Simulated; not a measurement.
G0W0 rungs for SiO (puckered monolayer (GeS type)).

The cell holds 4 atoms: 2 Si and 2 O. Cell: a = 4.509 Å, b = 2.686 Å, c = 27.400 Å, α = 90.0°, β = 90.0°, γ = 90.0°. Vacuum lies along c.

```xyz
4
Lattice="4.5090 0.0000 0.0000 0.0000 2.6859 0.0000 0.0000 0.0000 27.4000" Properties=species:S:1:pos:R:3
Si    0.8613    0.0000   14.7442
O     1.8441    1.3430   13.9769
Si    3.1157    1.3430   12.6558
O    -0.4104    0.0000   13.4231
```

The structure was relaxed with PBE. The runs that relaxed it are not among those shown.

Runs so far (start PBE, PAW set soft_1 files, 4×6×1 mesh). Times are wall times on 4 threads of Arm Neoverse V1, shared host, good to a factor of about two.

```csv
bands summed,cutoff (eV),gap on the mesh (eV),time
115,27,2.421,31 s
309,54,2.501,2.4 min
```

Question: What should the next rung give, with 653 bands and screening to 90 eV, and where is the limit?

The error falls about as one over the bands when the cutoff rises with them. A line through the two highest rungs given predicts 2.526 eV; the run gave 2.549 eV, a miss of 0.023 eV, so the law fails here: the steps don't follow it yet. The two highest rungs put the limit near 2.592 eV, the pair below near 2.548 eV; neither can be trusted until a further rung is run.

Gaps are over the mesh's points; an edge off the mesh would be missed. Limits: not at the basis limit; coarse mesh for a sheet.

[Paths, hosts, dates, memory and timing lines, banners, echoed tables and standing remarks are left out of the program output.]

[Logs are printed without paths, hosts, clocks, repeated set-up lines and the standing remarks that a program may print on its own settings, such as how far it seeks lower states.]

[Runs of the session that timed out or met a known fault of the program may be left out.]

[Cells called generated may have been cut or substituted from an entry of the Crystallography Open Database or the Materials Project.]

[Hosts, paths, dates, database ids (printed as entryN), source tags and the programs' standing remarks are cut or masked in the printed files.]
